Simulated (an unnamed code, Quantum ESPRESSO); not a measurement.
# Evanescent states of MgSe, rock salt type, lattice constant set to 5.345 Å, part 2 of 4

Wanted: the complex band structure of MgSe, rock salt type, lattice constant set to 5.345 Å, as for a tunnel barrier.

Quantum ESPRESSO 7.5; plane-wave DFT, PBE, PseudoDojo norm-conserving pseudopotentials; cross-check by the unnamed code with PAW datasets.

So far. Step 2 (Ground state): The run needed 10 iterations to bring the estimated error under 1e-09 Ry.

The structure was built from a prototype and need not be the compound's stable phase.

## Step 3: Complex band structure

Level of this step: complex band structure by pwcond; plane-wave DFT, PBE, PseudoDojo norm-conserving pseudopotentials (Quantum ESPRESSO).

ikind = 0 solves one period of the crystal for all kz, real and complex, at each energy and k across. ewind and epsproj trim the two-dimensional plane-wave basis; nz1 sets the subslabs.

File cbs.in:

```
&inputcond
  outdir = './out'
  prefixl = 'scf'
  band_file = 'cbs'
  ikind = 0
  ewind = 4.0
  epsproj = 1e-05
  nz1 = 7
  energy0 = 6.9
  denergy = -0.23
/
4
  0.00000000 0.00000000 1.00000000
  0.50000000 0.00000000 1.00000000
  0.50000000 0.50000000 1.00000000
  0.25000000 0.00000000 1.00000000
40
```

Launch:

```
$ OMP_NUM_THREADS=1 mpirun -n 2 pwcond.x -in cbs.in > cbs.out
```

Log:

```text
[banner, memory and clock lines left out]
Program PWCOND v.7.5 starts

          URL

     ./out/scf.save/

     IMPORTANT: XC functional enforced from input :
     Exchange-correlation= PBE
                           (   1   4   3   4   0   0   0)
     Any further DFT definition will be discarded
     Please, verify this is what you really want

     Reading collected, re-writing distributed wavefunctions

===== INPUT FILE containing the left lead =====

     GEOMETRY:

     lattice parameter (alat)  =       7.1422  a.u.
     the volume                =     515.2402 (a.u.)^3
     the cross section         =      51.0109 (a.u.)^2
     l of the unit cell        =       1.4142 (alat)
     number of atoms/cell      =            4
     number of atomic types    =            2

     crystal axes: (cart. coord. in units of alat)
               a(1) = (  1.0000  0.0000  0.0000 )
               a(2) = (  0.0000  1.0000  0.0000 )
               a(3) = (  0.0000  0.0000  1.4142 )

   Cartesian axes

     site n.     atom                  positions (alat units)
          1        Mg     tau(  1)=(  0.0000  0.0000  1.4142  )
          2        Se     tau(  2)=(  0.5000  0.5000  1.4142  )
          3        Mg     tau(  3)=(  0.5000  0.5000  0.7071  )
          4        Se     tau(  4)=(  0.0000  0.0000  0.7071  )

     nr1s                      =           45
     nr2s                      =           45
     nr3s                      =           60
     nr1sx                     =           45
     nr2sx                     =           45
     nr3sx                     =           60
     nr1                       =           45
     nr2                       =           45
     nr3                       =           60
     nr1x                      =           45
     nr2x                      =           45
     nr3x                      =           60

 _______________________________
  Radii of nonlocal spheres:

     type       ibeta     ang. mom.          radius (alat units)
       Mg         1         0                    0.1610
       Mg         2         0                    0.1610
       Mg         3         1                    0.2156
       Mg         4         1                    0.2170
       Se         1         0                    0.2506
       Se         2         0                    0.2562
       Se         3         1                    0.2114
       Se         4         1                    0.2114
       Se         5         2                    0.2646
       Se         6         2                    0.2660
----- General information -----

----- Complex band structure calculation -----

     nrx                       =           45
     nry                       =           45
     nz1                       =            7

     energy0               =         6.9E+00
     denergy               =        -2.3E-01
     nenergy               =         40
     ecut2d                =         7.8E+01
     ewind                 =         4.0E+00
     epsproj               =         1.0E-05

     number of k_|| points=    4
                       cryst. coord.
        k(    1) = (   0.0000000   0.0000000), wk =   0.2500000
        k(    2) = (   0.5000000   0.0000000), wk =   0.2500000
        k(    3) = (   0.5000000   0.5000000), wk =   0.2500000
        k(    4) = (   0.2500000   0.0000000), wk =   0.2500000
----- Information about left lead -----

     nocros                   =           26
     noins                    =           26
     norb                     =           78
     norbf                    =           78
     nrz                      =           60

      iorb      type   ibeta   ang. mom.   m       position (alat)
        1        1       1        0        1   taunew(   1)=(  0.0000  0.0000  0.0000)
        2        1       2        0        1   taunew(   2)=(  0.0000  0.0000  0.0000)
        3        1       3        1        1   taunew(   3)=(  0.0000  0.0000  0.0000)
        4        1       3        1        2   taunew(   4)=(  0.0000  0.0000  0.0000)
        5        1       3        1        3   taunew(   5)=(  0.0000  0.0000  0.0000)
        6        1       4        1        1   taunew(   6)=(  0.0000  0.0000  0.0000)
        7        1       4        1        2   taunew(   7)=(  0.0000  0.0000  0.0000)
        8        1       4        1        3   taunew(   8)=(  0.0000  0.0000  0.0000)
        9        2       1        0        1   taunew(   9)=(  0.5000  0.5000  0.0000)
       10        2       2        0        1   taunew(  10)=(  0.5000  0.5000  0.0000)
       11        2       3        1        1   taunew(  11)=(  0.5000  0.5000  0.0000)
       12        2       3        1        2   taunew(  12)=(  0.5000  0.5000  0.0000)
       13        2       3        1        3   taunew(  13)=(  0.5000  0.5000  0.0000)
       14        2       4        1        1   taunew(  14)=(  0.5000  0.5000  0.0000)
       15        2       4        1        2   taunew(  15)=(  0.5000  0.5000  0.0000)
       16        2       4        1        3   taunew(  16)=(  0.5000  0.5000  0.0000)
       17        2       5        2        1   taunew(  17)=(  0.5000  0.5000  0.0000)
       18        2       5        2        2   taunew(  18)=(  0.5000  0.5000  0.0000)
       19        2       5        2        3   taunew(  19)=(  0.5000  0.5000  0.0000)
       20        2       5        2        4   taunew(  20)=(  0.5000  0.5000  0.0000)
       21        2       5        2        5   taunew(  21)=(  0.5000  0.5000  0.0000)
       22        2       6        2        1   taunew(  22)=(  0.5000  0.5000  0.0000)
       23        2       6        2        2   taunew(  23)=(  0.5000  0.5000  0.0000)
       24        2       6        2        3   taunew(  24)=(  0.5000  0.5000  0.0000)
       25        2       6        2        4   taunew(  25)=(  0.5000  0.5000  0.0000)
       26        2       6        2        5   taunew(  26)=(  0.5000  0.5000  0.0000)
       27        1       1        0        1   taunew(  27)=(  0.5000  0.5000  0.7071)
       28        1       2        0        1   taunew(  28)=(  0.5000  0.5000  0.7071)
       29        1       3        1        1   taunew(  29)=(  0.5000  0.5000  0.7071)
       30        1       3        1        2   taunew(  30)=(  0.5000  0.5000  0.7071)
       31        1       3        1        3   taunew(  31)=(  0.5000  0.5000  0.7071)
       32        1       4        1        1   taunew(  32)=(  0.5000  0.5000  0.7071)
       33        1       4        1        2   taunew(  33)=(  0.5000  0.5000  0.7071)
       34        1       4        1        3   taunew(  34)=(  0.5000  0.5000  0.7071)
[...]
1   0.0000 0.0236 0.0236   111111111111111111111111110000000000000000000000000000000000000000000000000000
    2   0.0236 0.0471 0.0236   111111111111111111111111110000000000000000000000000000000000000000000000000000
    3   0.0471 0.0707 0.0236   111111111111111111111111110000000000000000000000000000000000000000000000000000
    4   0.0707 0.0943 0.0236   111111111111111111111111110000000000000000000000000000000000000000000000000000
    5   0.0943 0.1179 0.0236   111111111111111111111111110000000000000000000000000000000000000000000000000000
    6   0.1179 0.1414 0.0236   111111111111111111111111110000000000000000000000000000000000000000000000000000
    7   0.1414 0.1650 0.0236   111111111111111111111111110000000000000000000000000000000000000000000000000000
    8   0.1650 0.1886 0.0236   001111111111111111111111110000000000000000000000000000000000000000000000000000
    9   0.1886 0.2121 0.0236   001111111111111111111111110000000000000000000000000000000000000000000000000000
   10   0.2121 0.2357 0.0236   001111111100000011111111110000000000000000000000000000000000000000000000000000
   11   0.2357 0.2593 0.0236   000000001100000011111111110000000000000000000000000000000000000000000000000000
   12   0.2593 0.2828 0.0236   000000000000000011111111110000000000000000000000000000000000000000000000000000
   13   0.2828 0.3064 0.0236   000000000000000000000000000000000000000000000000000000000000000000000000000000
   14   0.3064 0.3300 0.0236   000000000000000000000000000000000000000000000000000000000000000000000000000000
   15   0.3300 0.3536 0.0236   000000000000000000000000000000000000000000000000000000000000000000000000000000
   16   0.3536 0.3771 0.0236   000000000000000000000000000000000000000000000000000000000000000000000000000000
   17   0.3771 0.4007 0.0236   000000000000000000000000000000000000000000000000000000000000000000000000000000
   18   0.4007 0.4243 0.0236   000000000000000000000000000000000000000000000000000000000000000000000000000000
   19   0.4243 0.4478 0.0236   000000000000000000000000000000000000000000111111111100000000000000000000000000
   20   0.4478 0.4714 0.0236   000000000000000000000000000000000011000000111111111100000000000000000000000000
   21   0.4714 0.4950 0.0236   000000000000000000000000000011111111000000111111111100000000000000000000000000
   22   0.4950 0.5185 0.0236   000000000000000000000000000011111111111111111111111100000000000000000000000000
   23   0.5185 0.5421 0.0236   000000000000000000000000000011111111111111111111111100000000000000000000000000
   24   0.5421 0.5657 0.0236   000000000000000000000000001111111111111111111111111100000000000000000000000000
   25   0.5657 0.5893 0.0236   000000000000000000000000001111111111111111111111111100000000000000000000000000
   26   0.5893 0.6128 0.0236   000000000000000000000000001111111111111111111111111100000000000000000000000000
   27   0.6128 0.6364 0.0236   000000000000000000000000001111111111111111111111111100000000000000000000000000
   28   0.6364 0.6600 0.0236   000000000000000000000000001111111111111111111111111100000000000000000000000000
   29   0.6600 0.6835 0.0236   000000000000000000000000001111111111111111111111111100000000000000000000000000
   30   0.6835 0.7071 0.0236   000000000000000000000000001111111111111111111111111100000000000000000000000000
   31   0.7071 0.7307 0.0236   000000000000000000000000001111111111111111111111111100000000000000000000000000
   32   0.7307 0.7542 0.0236   000000000000000000000000001111111111111111111111111100000000000000000000000000
   33   0.7542 0.7778 0.0236   000000000000000000000000001111111111111111111111111100000000000000000000000000
   34   0.7778 0.8014 0.0236   000000000000000000000000001111111111111111111111111100000000000000000000000000
   35   0.8014 0.8250 0.0236   000000000000000000000000001111111111111111111111111100000000000000000000000000
   36   0.8250 0.8485 0.0236   000000000000000000000000001111111111111111111111111100000000000000000000000000
   37   0.8485 0.8721 0.0236   000000000000000000000000001111111111111111111111111100000000000000000000000000
   38   0.8721 0.8957 0.0236   000000000000000000000000000011111111111111111111111100000000000000000000000000
   39   0.8957 0.9192 0.0236   000000000000000000000000000011111111111111111111111100000000000000000000000000
   40   0.9192 0.9428 0.0236   000000000000000000000000000011111111000000111111111100000000000000000000000000
   41   0.9428 0.9664 0.0236   000000000000000000000000000000000011000000111111111100000000000000000000000000
   42   0.9664 0.9899 0.0236   000000000000000000000000000000000000000000111111111100000000000000000000000000
   43   0.9899 1.0135 0.0236   000000000000000000000000000000000000000000000000000000000000000000000000000000
   44   1.0135 1.0371 0.0236   000000000000000000000000000000000000000000000000000000000000000000000000000000
   45   1.0371 1.0607 0.0236   000000000000000000000000000000000000000000000000000000000000000000000000000000
   46   1.0607 1.0842 0.0236   000000000000000000000000000000000000000000000000000000000000000000000000000000
   47   1.0842 1.1078 0.0236   000000000000000000000000000000000000000000000000000000000000000000000000000000
   48   1.1078 1.1314 0.0236   000000000000000000000000000000000000000000000000000000000000000000000000000000
   49   1.1314 1.1549 0.0236   000000000000000000000000000000000000000000000000000000000000000000001111111111
   50   1.1549 1.1785 0.0236   000000000000000000000000000000000000000000000000000000000000110000001111111111
   51   1.1785 1.2021 0.0236   000000000000000000000000000000000000000000000000000000111111110000001111111111
   52   1.2021 1.2257 0.0236   000000000000000000000000000000000000000000000000000000111111111111111111111111
   53   1.2257 1.2492 0.0236   000000000000000000000000000000000000000000000000000000111111111111111111111111
   54   1.2492 1.2728 0.0236   000000000000000000000000000000000000000000000000000011111111111111111111111111
   55   1.2728 1.2964 0.0236   000000000000000000000000000000000000000000000000000011111111111111111111111111
   56   1.2964 1.3199 0.0236   000000000000000000000000000000000000000000000000000011111111111111111111111111
   57   1.3199 1.3435 0.0236   000000000000000000000000000000000000000000000000000011111111111111111111111111
   58   1.3435 1.3671 0.0236   000000000000000000000000000000000000000000000000000011111111111111111111111111
   59   1.3671 1.3906 0.0236   000000000000000000000000000000000000000000000000000011111111111111111111111111
   60   1.3906 1.4142 0.0236   000000000000000000000000000000000000000000000000000011111111111111111111111111
 ngper, shell number =          317          44
 ngper, n2d =          317          92
---  E-Ef =    6.9000000  k =    0.0000000   0.0000000
---  ie =          1  ik =          1
 Nchannels of the left tip =            1
 Right moving states:
   k1(2pi/a)   k2(2pi/a)   E-Ef (eV)
  -0.1664664   0.0000000   6.9000000
 Left moving states:
   k1(2pi/a)   k2(2pi/a)   E-Ef (eV)
   0.1664664   0.0000000   6.9000000

---  E-Ef =    6.6700000  k =    0.0000000   0.0000000
---  ie =          2  ik =          1
 Nchannels of the left tip =            1
 Right moving states:
   k1(2pi/a)   k2(2pi/a)   E-Ef (eV)
  -0.2066159   0.0000000   6.6700000
 Left moving states:
   k1(2pi/a)   k2(2pi/a)   E-Ef (eV)
   0.2066159   0.0000000   6.6700000
[... further energies and points left out ...]
---  E-Ef =   -1.8400000  k =    0.2500000   0.0000000
---  ie =         39  ik =          4
 Nchannels of the left tip =            1
 Right moving states:
   k1(2pi/a)   k2(2pi/a)   E-Ef (eV)
   0.3605157   0.0000000  -1.8400000
 Left moving states:
   k1(2pi/a)   k2(2pi/a)   E-Ef (eV)
  -0.3605157   0.0000000  -1.8400000

---  E-Ef =   -2.0700000  k =    0.2500000   0.0000000
---  ie =         40  ik =          4
 Nchannels of the left tip =            1
 Right moving states:
   k1(2pi/a)   k2(2pi/a)   E-Ef (eV)
   0.3222222   0.0000000  -2.0700000
 Left moving states:
   k1(2pi/a)   k2(2pi/a)   E-Ef (eV)
  -0.3222222   0.0000000  -2.0700000

Note: The following floating-point exceptions are signalling: IEEE_UNDERFLOW_FLAG
Note: The following floating-point exceptions are signalling: IEEE_UNDERFLOW_FLAG
```

Numbers from this step:

| Item | Value |
| --- | --- |
| peak of the smallest κ at the zone centre | 0.18 Å⁻¹ |
| energy of the peak at the zone centre | 1.38 eV |
| peak of the smallest κ at (1/2, 0) | 0.282 Å⁻¹ |
| peak of the smallest κ at (1/2, 1/2) | 0.278 Å⁻¹ |
| peak of the smallest κ at (1/4, 0) | 0.304 Å⁻¹ |

K across = (0, 0) in the cell's reciprocal vectors; values within 0.0025 1/Å of each other count once, columns are sorted by size at each energy, a dash where no further value was kept. The Im kz of the slowest decaying states by energy, zero at the highest filled level of the SCF mesh:

```
energy (eV)  decay 1 (Å⁻¹)  decay 2 (Å⁻¹)  decay 3 (Å⁻¹)
      -2.07          0.237           0.68           1.27
      -1.84          0.661           1.25           1.83
      -1.61          0.642           1.22           1.82
      -1.38          0.623           1.19           1.80
      -1.15          0.602           1.17           1.79
      -0.92          0.581           1.14           1.77
      -0.69          0.558           1.11           1.75
      -0.46          0.535           1.08           1.74
      -0.23           0.51           1.05           1.72
       0.00          0.483           1.02            1.7
       0.46          0.133          0.277          0.424
       0.69          0.154          0.327          0.391
       0.92          0.168          0.354          0.365
       1.15          0.176          0.311          0.394
       1.38           0.18          0.261          0.417
       1.61          0.179          0.199          0.435
       1.84            0.1          0.174           0.45
       2.07          0.165          0.461          0.698
       2.30          0.151           0.47          0.651
       2.53           0.13          0.476          0.601
       2.76          0.098           0.48          0.545
       2.99           0.03          0.482           1.44
       3.22          0.412          0.482           1.41
       3.45          0.325           0.48           1.39
       3.68          0.202          0.477           1.37
       3.91          0.473           1.34           1.44
       4.14          0.466           1.32           1.41
       4.37          0.459           1.30           1.39
       4.83          0.438           1.25           1.33
       5.06          0.053          0.426           1.22
       5.29          0.085          0.411           1.19
       5.52          0.101          0.395           1.17
       5.75          0.109          0.376           1.14
       5.98          0.111          0.355           1.11
       6.21          0.108           0.33           1.08
       6.44            0.1          0.302           1.05
       6.67          0.085          0.269           1.02
       6.90          0.058          0.228          0.984
```

K across = (0, 0) in the cell's reciprocal vectors. The Re kz of states that move upwards by energy, zero at the highest filled level of the SCF mesh:

```
energy (eV)  channel 1 (Å⁻¹)  channel 2 (Å⁻¹)  channel 3 (Å⁻¹)
      -2.07           -0.441                -                -
      -1.84           -0.401            0.189            0.189
      -1.38           -0.323            0.481            0.481
      -1.15           -0.284            0.580            0.580
      -0.92           -0.504           -0.504           -0.245
      -0.46           -0.324           -0.324           -0.160
      -0.23           -0.220           -0.220           -0.108
       0.00          -0.0147          -0.0147         -0.00267
       0.46                -                -                -
       0.69                -                -                -
       0.92                -                -                -
       1.38                -                -                -
       1.61                -                -                -
       1.84                -                -                -
       2.30            0.224                -                -
       2.53            0.285                -                -
       2.99            0.381                -                -
       3.22           0.0956            0.422                -
       3.45            0.144            0.461                -
       3.91            0.154            0.220            0.533
       4.14            0.255            0.298            0.568
       4.37           -0.572            0.291            0.393
       4.83           -0.487            0.376            0.536
       5.06           -0.580                -                -
       5.29           -0.525                -                -
       5.75           -0.426                -                -
       5.98           -0.379                -                -
       6.21           -0.333                -                -
       6.67           -0.243                -                -
       6.90           -0.196                -                -
```

K across = (1/2, 0) in the cell's reciprocal vectors; values within 0.0025 1/Å of each other count once, columns are sorted by size at each energy, a dash where no further value was kept. The Im kz of the slowest decaying states by energy, zero at the highest filled level of the SCF mesh:

```
energy (eV)  decay 1 (Å⁻¹)  decay 2 (Å⁻¹)  decay 3 (Å⁻¹)
      -2.07          0.991          0.999           1.23
      -1.61          0.877          0.886           1.18
      -1.15          0.711           0.72           1.14
      -0.69           1.09           2.05              -
      -0.46          0.116          0.502          0.508
       0.00          0.201          0.674          0.681
       0.46          0.245          0.727          0.736
       0.92          0.269          0.746          0.754
       1.38          0.281          0.746          0.755
       1.84           0.28          0.735          0.745
       2.30          0.269          0.715          0.725
       2.53          0.258          0.702          0.705
       2.99          0.226          0.637          0.672
       3.45           0.17          0.562          0.634
       3.91          0.475          0.589          0.603
       4.37          0.365          0.536          0.551
       4.83          0.163          0.168          0.472
       5.29          0.125          0.391          0.414
       5.52          0.111          0.341          0.368
       5.98          0.197          0.245           1.49
       6.44          0.131          0.134           1.44
       6.90          0.188           1.40              -
```

(Continued in part 3 of 4.)

[Logs are printed without paths, hosts, clocks, repeated set-up lines and the standing remarks that a program may print on its own settings, such as how far it seeks lower states.]

[Hosts, paths, dates, database ids (printed as entryN), source tags and the programs' standing remarks are cut or masked in the printed files.]

[Maps of the electrostatic potential energy from the unnamed code leave out the sawtooth potential of an applied field or a dipole correction, so their vacuum need not be flat; planar profiles and work functions include it.]
